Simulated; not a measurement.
# Calculated records

InCl3 monolayer in a perpendicular field. The cell holds 8 atoms: 6 Cl and 2 In. Its edges and angles: a = 6.469 Å, b = 6.469 Å, c = 20.917 Å, α = 90.0°, β = 90.0°, γ = 120.0°. Vacuum lies along c. The calculation used plane-wave DFT, PBE-D3(BJ), built-in PAW (and 1 further level or step), with cutoff 420 eV, 12×12×1 k-mesh, smearing width 0.02585 eV, 1 layers, stack InCl3 monolayer in one of its runs. The gap without field is 3.85 eV and the ionisation energy, upper face is 8.16 eV. The electron affinity, upper face is 4.31 eV. The equivalent conductor thickness, atoms held is 4.02 Å. It took 4 runs, 8.5 min in all on 2 threads of Arm Neoverse N1, shared host (the runs of this entry). The induced dipole equals that of a perfect conductor 4.02 Å thick, while the outer atoms lie 2.92 Å apart; an out-of-plane ε follows only once a thickness t is chosen, by 1 − 1/ε = 4.02 Å / t. The gap stays within 0.01 eV of 3.85 eV over the fields run, up to 0.1 V/Å in size. The program's warnings: xc potential rough in thin density. Semilocal functionals give gaps that are too small, and excitons are not included. Spin-orbit coupling is left out, which matters for the bands of elements this heavy.

```xyz
8
Lattice="6.4693 0.0000 0.0000 -3.2346 5.6026 0.0000 0.0000 0.0000 20.9169" Properties=species:S:1:pos:R:3
Cl    4.1797    0.0000    9.0000
Cl   -2.0898    3.6197    9.0000
Cl    1.1448    1.9829    9.0000
In    0.0000    3.7351   10.4585
In    3.2346    1.8675   10.4585
Cl    2.2896    0.0000   11.9169
Cl   -1.1448    1.9829   11.9169
Cl    2.0898    3.6197   11.9169
```

[Logs are printed without paths, hosts, clocks, repeated set-up lines and the standing remarks that a program may print on its own settings, such as how far it seeks lower states.]

[Hosts, paths, dates, database ids (printed as entryN), source tags and the programs' standing remarks are cut or masked in the printed files.]

[Maps of the electrostatic potential energy from the program leave out the sawtooth potential of an applied field or a dipole correction, so their vacuum need not be flat; planar profiles and work functions include it.]
